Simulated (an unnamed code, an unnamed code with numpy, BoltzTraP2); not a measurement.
# Ba2SeO (invented, CuAu-ordered zincblende type): polar coupling, polarons and model mobilities

Estimate the carrier mobilities of Ba2SeO (invented, CuAu-ordered zincblende type) from masses, dielectric constants, phonons and deformation potentials. The cell was relaxed beforehand at this level; its volume lies 17.1 % under that of the starting entry.

Calculated with the unnamed code; DFT PBE, scalar-relativistic, plane waves, PAW.

### 1. The starting structure

It takes space group P-4m2 (No. 115, tetragonal). The conventional cell has a = 4.668 Å, b = 4.668 Å, c = 6.527 Å, α = 90.00°, β = 90.00°, γ = 90.00°. O has 4 Ba at 2.64 Å nearest. Nearest to Se lie 4 Ba at 3.10 Å. Nearest to Ba lie 2 O at 2.64 Å and 2 Se at 3.10 Å. Farther neighbours and most contacts between anions are not listed.

### 2. Tight relaxation

The runs that follow take small differences, which need a base closer to rest than an ordinary relaxation gives.

File input.yaml:

```yaml
crystal:
  lattice:
    - [4.6678727567, 0.0, 0.0]
    - [0.0, 4.6678727567, 0.0]
    - [0.0, 0.0, 6.5266959482]
  atoms:
    - { symbol: O, position: [0.0, 0.0, 0.0] }
    - { symbol: Se, position: [0.5, 0.5, 0.5] }
    - { symbol: Ba, position: [0.0, 0.5, 0.1876489395] }
    - { symbol: Ba, position: [0.5, 0.0, 0.8123510605] }
kpoints:
  mp_grid: { grid: [6, 6, 4] }
hamiltonian:
  xc: pbe
scf:
  occupations: { method: fixed }
output:
  forces: true
  stress: true
  eigenvalues: true
relax:
  adjacent_minimum: "off"
  f_tol: 0.001
  max_steps: 60
  cell: { stress_tol: 0.01 }
```

Command:

```sh
$ dft run input.yaml --threads 2 --pin off --max-ram 5120MiB --backend cpu --events-out ev --progress --plain --runs-dir out
```

Numbers of over 12 decimals in the logs are rounded to 6 here.

The program printed:

```text
Engine: dft, x86_64-unknown-linux-gnu
Pseudopotentials: kind: paw
Pseudopotential: O, paw, valence charge 6, recommended cutoff 420 eV (normal), O.paw
Pseudopotential: Se, paw, valence charge 16, recommended cutoff 420 eV (normal), Se.paw
Pseudopotential: Ba, paw, valence charge 10, recommended cutoff 420 eV (normal), Ba.paw
Functional definition: PBE
  parameter kappa = 0.804
[...]
F+E_penalty+E_count = -17941.47288965 eV   max|allowed force component| = 5.316e-4 eV/Å   (the final SCF, on the basis selected at the relaxed cell)
  cell:  # Å, volume = 142.0866 Å³
    - [4.678625, 0, 0]
    - [0, 4.678625, 0.0]
    - [0, 0.0, 6.491075]
  atoms:
    - { symbol: O, position: [0, 0, 0] }
    - { symbol: Se, position: [0.5, 0.5, 0.5] }
    - { symbol: Ba, position: [0, 0.5, 0.186893] }
    - { symbol: Ba, position: [0.5, 0, 0.813107] }
[key lines of the parts left out:]
SCF converged after 8 iterations
Free energy (F): -17941.472890 eV
Fermi energy:    4.952327 eV
P = ⅓ Tr σ = -0.0005 GPa (-0.005 kbar)
```

Run time: 35 s. Hardware: 2 threads of Intel Xeon Platinum 8488C (Sapphire Rapids), shared host; peak memory 0.49 GiB.

Step by step:

```tsv
step	energy less that of the first step (eV)	largest force component (eV/Å)	pressure (GPa)	volume (Å³)
1	0.0000	0.0029	-0.01	142.21
2	-0.0001	0.0071	0.01	142.09
3	-0.0001	0.0012	0.00	142.12
4	-0.0001	0.0023	0.00	142.13
5	-0.0001	0.0046	0.00	142.12
6	-0.0001	0.0027	0.00	142.10
7	-0.0001	0.0005	0.00	142.09
8*	-0.0001	0.0005	0.00	142.09
```

Relaxation steps marked * repeat the geometry before them on a plane-wave basis chosen anew for their cell, so energy and pressure can jump there.

The run keeps the 8 symmetry operations that it works with, so distortions that break them were not tested.

```tsv
conventional cell, symmetrised	before	after	change
a (Å)	4.668	4.679	+0.2 %
b (Å)	4.668	4.679	+0.2 %
c (Å)	6.527	6.491	-0.5 %
volume (Å³/atom)	35.55	35.52	-0.1 %
```

Final coordinates:

```xyz
4
Lattice="4.6786 0.0000 0.0000 0.0000 4.6786 0.0000 0.0000 0.0000 6.4911" Properties=species:S:1:pos:R:3 pbc="T T T"
O     0.0000    0.0000    0.0000
Se    2.3393    2.3393    3.2455
Ba    0.0000    2.3393    1.2131
Ba    2.3393    0.0000    5.2779
```

This step gave:

* free energy: -17941.4729 eV
* pressure: -4.74e-4 GPa
* energy per atom: -4485.3682 eV
* volume per atom: 35.52 Å³
* VBM k: 0, 0, 0
* CBM k: 0, 0, 0
* gap on the ground-state mesh: 1.843 eV
* direct gap on the ground-state mesh: 1.843 eV

The cell shrank by 0.1 % in volume.

### 3. Curvature at the band edges

Central differences along 13 directions give the curvature at each extremum. Two step lengths are used, which the caption names.

File input.yaml:

```yaml
crystal:
  lattice:
    - [4.6786248088, 0.0, 0.0]
    - [0.0, 4.6786248088, 0.0]
    - [0.0, 0.0, 6.4910753889]
  atoms:
    - { symbol: O, position: [0.0, 0.0, 0.0] }
    - { symbol: Se, position: [0.5, 0.5, 0.5] }
    - { symbol: Ba, position: [0.0, 0.5, 0.1868925938] }
    - { symbol: Ba, position: [0.5, 0.0, 0.8131074062] }
kpoints:
  mp_grid: { grid: [6, 6, 4] }
hamiltonian:
  xc: pbe
scf:
  occupations: { method: gaussian, width: 0.01 }
  n_extra_bands: 10
output:
  eigenvalues: true
  eigenstates:
    kpoints:
      - [0.0, 0.0, 0.0]
      - [0.00595701, 0.0, 0.0]
      - [0.0, 0.00595701, 0.0]
      - [0.0, 0.0, 0.008264694]
      - [0.004212242, 0.004212242, 0.0]
      - [0.004212242, -0.004212242, 0.0]
      - [0.004212242, 0.0, 0.005844021]
      - [0.004212242, 0.0, -0.005844021]
      [... 151 more points cut here ...]
checkpoint:
  read: start.run
  write: ck
  compress: false
  write_wavefunctions: false
  write_every: 100000
```

The program printed:

```text
Warning: checkpoint.read: basis.xc_grid differs: saved 2, current 1 (points along each axis for each point of the dense box; where the key is left out runs that use forces, runs that use the stress, dielectric runs by a finite field, finite-displacement phonons, runs of phonons.displacement_patterns under a GGA or a meta-GGA, phonons by method: dfpt, dielectric runs by the response, runs on support functions, runs on [...]
[...]
--- Band table (eV; the first three rows and the last of 30) ---
  k-point 0: bands = [... 17 lower, 4.0656, 4.0656, 4.9523, 4.9523, 6.7953, 8.2133, 9.1149, 10.0308, ... 6 higher]
  k-point 1: bands = [... 17 lower, 4.1474, 4.1474, 4.8297, 4.8297, 7.3793, 8.3463, 9.3720, 10.1164, ... 6 higher]
  k-point 2: bands = [... 17 lower, 4.2715, 4.2715, 4.6664, 4.6664, 8.1129, 8.7204, 9.2612, 9.8633, ... 6 higher]
  k-point 29: bands = [... 17 lower, 4.3451, 4.3451, 4.5591, 4.8564, 8.0946, 8.5886, 8.5886, 8.6727, ... 6 higher]
[key lines of the parts left out:]
SCF converged after 2 iterations
Free energy (F): -17941.472976 eV
Fermi energy:    5.873846 eV
```

The job ended after 18 s (2 threads; peak memory 0.66 GiB).

Numbers from this step:

```yaml
free_energy: -17941.4730 eV
gap: 1.843 eV
least_direct_gap_at_the_extrema: 1.843 eV
```

Principal masses from central differences at 0.008 and 0.03 1/Å; none where several bands meet, where no mass tensor could be fitted or where the gap at the point is too small for a parabola. Band extrema:

```tsv
band	point	k1	k2	k3	valleys in the zone	degeneracy	E - E_VBM (eV)	direct gap there (eV)	m1 (m_e)	m2 (m_e)	m3 (m_e)	DOS mass of one valley (m_e)	conductivity mass (m_e)	non-parabolicity (1/eV)
conduction	Γ	0	0	0	1	1	1.843	1.843	0.319	0.476	0.476	0.417	0.409	-
valence	Γ	0	0	0	1	2	0	1.843	-	-	-	-	-	-
valence	Γ-M 0.84	0.4219	0.4219	0	4	1	-0.0841	3.156	2.48	6.43	6.84	4.78	4.26	-
```

The refined gap is 1.843 eV, within a few meV of the value on the ground-state mesh. Spin–orbit coupling is left out, and with these heavy atoms it can move the edges and change the masses.

### 4. Deformation potentials

Levels of different cells share no zero. Differences between bands need none; single edges are taken against the potential at the nuclei and a deep semicore band.

This step: DFT PBE, scalar-relativistic, plane waves, PAW (unnamed code with numpy post-processing).

Numbers from this step:

* modulus for uniform scaling (Voigt): 33.8 GPa
* conduction volume potential: -1.554 eV, from the deepest semicore band
* valence volume potential: -0.434 eV, from the deepest semicore band
* longitudinal constants: 47.4, 47.4, 30.8 GPa, along x, y and z of the run's Cartesian frame, ions relaxed
* effective acoustic potentials: 2.4, 0.75 eV, electrons and holes, as the scattering model takes them: the volume part, with a shear part where a uniaxial potential or b and d were obtained; below cubic symmetry the r.m.s. over the strain directions that were run, each counted once
* bulk modulus: 30.1 GPa
* volume deformation potential of the gap: -1.12 eV, dE_gap/dlnV
* pressure coefficient of the gap: 129.7 meV/GPa

Central differences at +-0.005; hydro per unit volume strain; mean over a degenerate set; potential at the nuclei: smooth potential under a Gaussian of 0.2 Å, mean over atoms; neither reference gives absolute potentials. Deformation, by row:

```tsv
strain	band	point	kx (Å⁻¹)	ky (Å⁻¹)	kz (Å⁻¹)	dE/d(strain), from the electrostatic potential at the nuclei (eV)	the same from the deepest semicore band (eV)	lowest branch less the mean (eV)	highest branch less the mean (eV)
hydro	conduction	Γ	0	0	0	0.149	-1.554	-	-
hydro	valence	Γ	0	0	0	1.27	-0.434	0	0
xx	conduction	Γ	0	0	0	0.544	-0.672	-	-
xx	valence	Γ	0	0	0	0.881	-0.335	-0.807	0.807
zz	conduction	Γ	0	0	0	-0.666	-3.331	-	-
zz	valence	Γ	0	0	0	2.064	-0.601	0	0
```

One per cent more volume, by uniform scaling, moves the gap of 1.84 eV by -11 meV.

### 5. Zone-centre phonons and dielectric response

Polar scattering is set by the two dielectric constants and the longitudinal optical modes, which linear response at the zone centre gives.

This step: DFT PBE, scalar-relativistic, plane waves, PAW (unnamed code).

input.yaml, the sections that differ from step 3:

```yaml
scf:
  occupations: { method: fixed }
output:
  eigenvalues: true
phonons:
  method: dfpt
  dielectric: true
  rigid_motions: translations
# crystal, kpoints, hamiltonian: as in step 3
# checkpoint: removed
```

The program printed:

```text
[...]
Crystal: 4 atoms, lattice volume = 142.087 Å³
Basis set: ecut = 420 eV, 2765 PW (Γ), exchange–correlation on 64×64×90 points (8 copies of the dense FFT grid, shifted against one another)
Bands: 26, of which v1, the nominal top of the filled ones, is band 21 counted from 1 (20 counted from 0)
Symmetry: 8 space group operations
k-points: 76 of 144 (irreducible under 1 space group operation, time reversal used)
[...]
optical modes at Γ + LO–TO along q̂ = [1.0000, 0.0000, 0.0000]:
      ω (cm⁻¹)  modes    IR ((D/Å)²/amu)
[...]
optical modes at Γ + LO–TO along q̂ = [0.0000, 1.0000, 0.0000]:
      ω (cm⁻¹)  modes    IR ((D/Å)²/amu)
[...]
optical modes at Γ + LO–TO along q̂ = [0.0000, 0.0000, 1.0000]:
      ω (cm⁻¹)  modes    IR ((D/Å)²/amu)
[...]
133.10      2             0.3027
        174.57      1             1.7851
        183.87      2            24.0891
        325.92      1             9.3178
[key lines of the parts left out:]
SCF converged after 10 iterations
Free energy (F): -17941.472890 eV
Fermi energy:    4.952330 eV
```

Wall time 1.9 min (2 threads); peak memory 1.6 GiB.

This step gave:

- free energy: -17941.4729 eV
- point group: -42m

ε∞:

```
4.15 0.00 0.00
0.00 4.15 0.00
0.00 0.00 4.47
```

ε₀ (ions relaxed, fixed cell):

```
10.92  0.00  0.00
 0.00 10.92  0.00
 0.00  0.00  8.79
```

Born charge (rows field, columns displacement) (e), principal values of the symmetric part by kind of site:

```tsv
atom	atoms with these values	low	middle	high	mean
O1	1	-2.58	-2.58	-2.24	-2.47
Se2	1	-2.56	-1.97	-1.97	-2.17
Ba3	2	1.95	2.40	2.60	2.32
```

In full for O1:

```
-2.58  0.00  0.00
 0.00 -2.58  0.00
 0.00  0.00 -2.24
```

Transverse modes. Lines of the infrared spectrum (strongest = 100):

```tsv
position (cm⁻¹)	label	IR intensity ((D/A)^2/amu), degenerate modes summed, relative
63	E	2.8
117	A1	0.0
133	E	1.3
145	B2	17
184	E	100
280	B2	29
```

No LO-TO term; unit eigenvectors of the mass-weighted matrix. The modes at Γ (shares of kinetic energy by element, %):

```tsv
mode	frequency (cm⁻¹)	symmetry	O %	Se %	Ba %
1	0.0	-	4	21	74
2	0.0	-	4	21	74
3	0.0	-	4	21	74
4	63.0	E	2	27	71
5	63.0	E	2	27	71
6	117.2	A1	0	0	100
7	133.1	E	5	50	46
8	133.1	E	5	50	46
9	144.9	B2	0	76	23
10	183.9	E	89	2	9
11	183.9	E	89	2	9
12	280.0	B2	95	2	2
```

Displacements in mode 4 (63.0 cm⁻¹), the largest set to 1:
```
O1   0.57  0.02  0.00
Se2 -0.92 -0.03  0.00
Ba3 -0.54  0.03  0.00
Ba4  1.00 -0.02  0.00
```

Displacements in mode 10 (183.9 cm⁻¹), the largest set to 1:
```
O1   1.00 -0.03  0.00
Se2  0.07  0.00  0.00
Ba3 -0.08  0.00  0.00
Ba4 -0.07  0.00  0.00
```

The ions raise the dielectric constant from 4.26 to 10.2, as means over the axes. At Γ itself the modes leave out the LO-TO term; with it the longitudinal polar modes lie above their transverse partners.

### 6. Models fed with these numbers

The masses and dielectric data now enter closed formulas: Feynman's polaron for polar coupling, and, with the potentials and the stiffness, relaxation times for acoustic, polar and impurity scattering.

This step: DFT PBE, scalar-relativistic, plane waves, PAW (unnamed code with numpy post-processing).

This step gave:

| Quantity | Value |
| --- | --- |
| electron hydrogenic level | 53.4 meV, effective-mass donor or acceptor, conductivity mass and static constant |
| electron bohr radius | 13.2 Å |

Parabolic valleys; elastic rates added, polar scattering with in-scattering (Rode's ladder). Electrons at 300 K, model:

```tsv
n = N_ionised (cm^-3)	mobility (cm²/Vs)	|S| (uV/K)	conductivity (S/cm)	power factor (uW/cm K²)
1.00e15	60.4	944	0.00968	0.00863
1.00e16	60	747	0.0961	0.0535
1.00e17	57.6	551	0.923	0.281
1.00e18	50.7	364	8.12	1.08
1.00e19	43.5	192	69.6	2.57
1.00e20	48.3	64	774	3.21
```

Isotropic Froehlich model, one effective LO mode; binding, v, w, mass and radius near 0 K, while the mobility takes v and w at 300 K. Polarons, by row:

```tsv
carrier	Froehlich alpha	alpha hw (meV)	Feynman binding energy (meV)	v	w	model mass v²/w² (band masses)	radius (Å)	Hellwarth mobility at 300 K (cm²/Vs)
electron	1.78	59.9	61.7	3.16	2.7	1.37	30.9	35.9
hole	4.01	135	145	3.64	2.31	2.49	8.56	1.69
```

300 K, model. Table of mobility, electron, mobility by carriers:

```tsv
carriers (cm^-3)	mobility, electron, mobility (cm²/Vs)
1.0e15	60.4
1.0e16	60
1.0e17	57.6
1.0e18	50.7
1.0e19	43.5
1.0e20	48.3
```

Models at n = N_ionised = 1e16 cm^-3; no intervalley or optical deformation scattering. Electron mobility against temperature; values in cm²/Vs:

```tsv
temperature (K)	Hellwarth polaron	acoustic	polar optical	impurity	total
100	258	20900	1290	10000	954
150	93.2	11400	296	16000	270
200	57.5	7410	135	22500	129
300	35.9	4040	61.5	36900	60
400	28.3	2620	42.5	52800	41.6
500	24.3	1880	34.4	69900	33.6
700	20	1130	27.1	1.1e5	26.2
```

Models at n = N_ionised = 1e16 cm^-3; no intervalley or optical deformation scattering. Table of hole mobility, Hellwarth polaron by temperature:

```tsv
temperature (K)	hole mobility, Hellwarth polaron (cm²/Vs)
100	11.5
150	4.1
200	2.56
300	1.69
400	1.41
500	1.27
700	1.13
```

Formulas: α = (e²/4πε₀ħ)(1/ε∞ − 1/ε₀)√(m/2ħω) with the density-of-states mass of one valley; Feynman's variational v and w at temperature (Ōsaka), with Hellwarth's mobility on the conductivity mass; acoustic rate ∝ D² kT g(E)/C; Brooks–Herring impurities; elastic rates added at each energy, and the polar term solved with its in-scattering on Rode's ladder of energies E ± ħω; hydrogenic level 13.6 eV · m/ε₀² on the conductivity mass. The relaxation-time rows were computed again from the same inputs, since a first pass had left out the in-scattering and read low.

The models took:

| Quantity | Value |
| --- | --- |
| masses from | DFT PBE, scalar-relativistic, plane waves, PAW  |
| coupling from | DFT PBE, scalar-relativistic, plane waves, PAW  |
| ε∞ | 4.255  |
| ε static | 10.21  |
| LO energy | 33.74 meV, effective (Hellwarth-Biaggio B) |
| longitudinal modulus | 41.9 GPa |
| potential reference | deepest semicore band  |
| electron DOS mass | 0.417 m_e, one valley and band |
| electron conductivity mass | 0.409 m_e |
| electron valleys or bands | 1  |
| electron deformation potential | 2.4 eV (0.5 at least) |
| hole DOS mass | 2.12 m_e, one valley and band |
| hole conductivity mass | 2.22 m_e |
| hole valleys or bands | 2  |

### 7. Summary of results

```yaml
electron_polaron: α = 1.78, binding 61.7 meV, Hellwarth mobility (polar modes) 35.9 cm²/Vs at 300 K
hole_polaron: α = 4.01, binding 145 meV, Hellwarth mobility (polar modes) 1.69 cm²/Vs at 300 K
electron_mobility_model_300_k_1e17_cm_minus3: 57.6 cm²/Vs
electron_hydrogenic_level: 53.4 meV, effective-mass donor or acceptor, conductivity mass and static constant
electron_bohr_radius: 13.2 Å
```

**Reading.** The relaxation-time mobilities include in-scattering, computed again from the inputs after a first pass without it. Both carriers couple with intermediate strength, and form large polarons of raised mass. No relaxation-time mobility is given for the hole: its polar coupling is too strong for a scattering picture. The continuum model cannot tell whether a carrier traps itself on a few atoms, as holes do in many halides and oxides. Two models stand side by side: the polaron model dresses the carrier and counts polar modes alone, while the relaxation-time model keeps the bare mass and adds acoustic and impurity scattering, so their mobilities need not agree. Hellwarth's formula also reads low where kT is well under the phonon energy, by about 3kT/2ħω. For electrons at 300 K and 1e16 cm⁻³ the polar optical scattering limits the model's mobility. The pressure coefficient in the table follows from the strain along each axis, since pressure strains this cell unevenly. These are closed-form models on parabolic, isotropic bands, good for trends. They leave out intervalley, optical deformation and piezoelectric scattering, so where polar coupling is weak the mobilities can be several times too high, for holes up to ten times. Semilocal functionals usually give gaps that are too small, and light masses that are too light along with them. Spin–orbit coupling is left out, which can shift and split bands of the heavier elements. The structure was built on a prototype and is not known to exist; its stability against other structures was not tested. Heavy hole masses rest on level differences of a few meV, which the changing plane-wave count disturbs at this cutoff; they can be off by a quarter. Below cubic symmetry pressure strains the axes unequally, so the pressure coefficient is built from the potentials along the axes and differs from −a/B.

[Launcher and loader lines and one remark on files are left out of these logs.]

[Logs are printed without paths, hosts, clocks, repeated set-up lines and the standing remarks that a program may print on its own settings, such as how far it seeks lower states.]

[Hosts, paths, dates, database ids (printed as entryN), source tags and the programs' standing remarks are cut or masked in the printed files.]
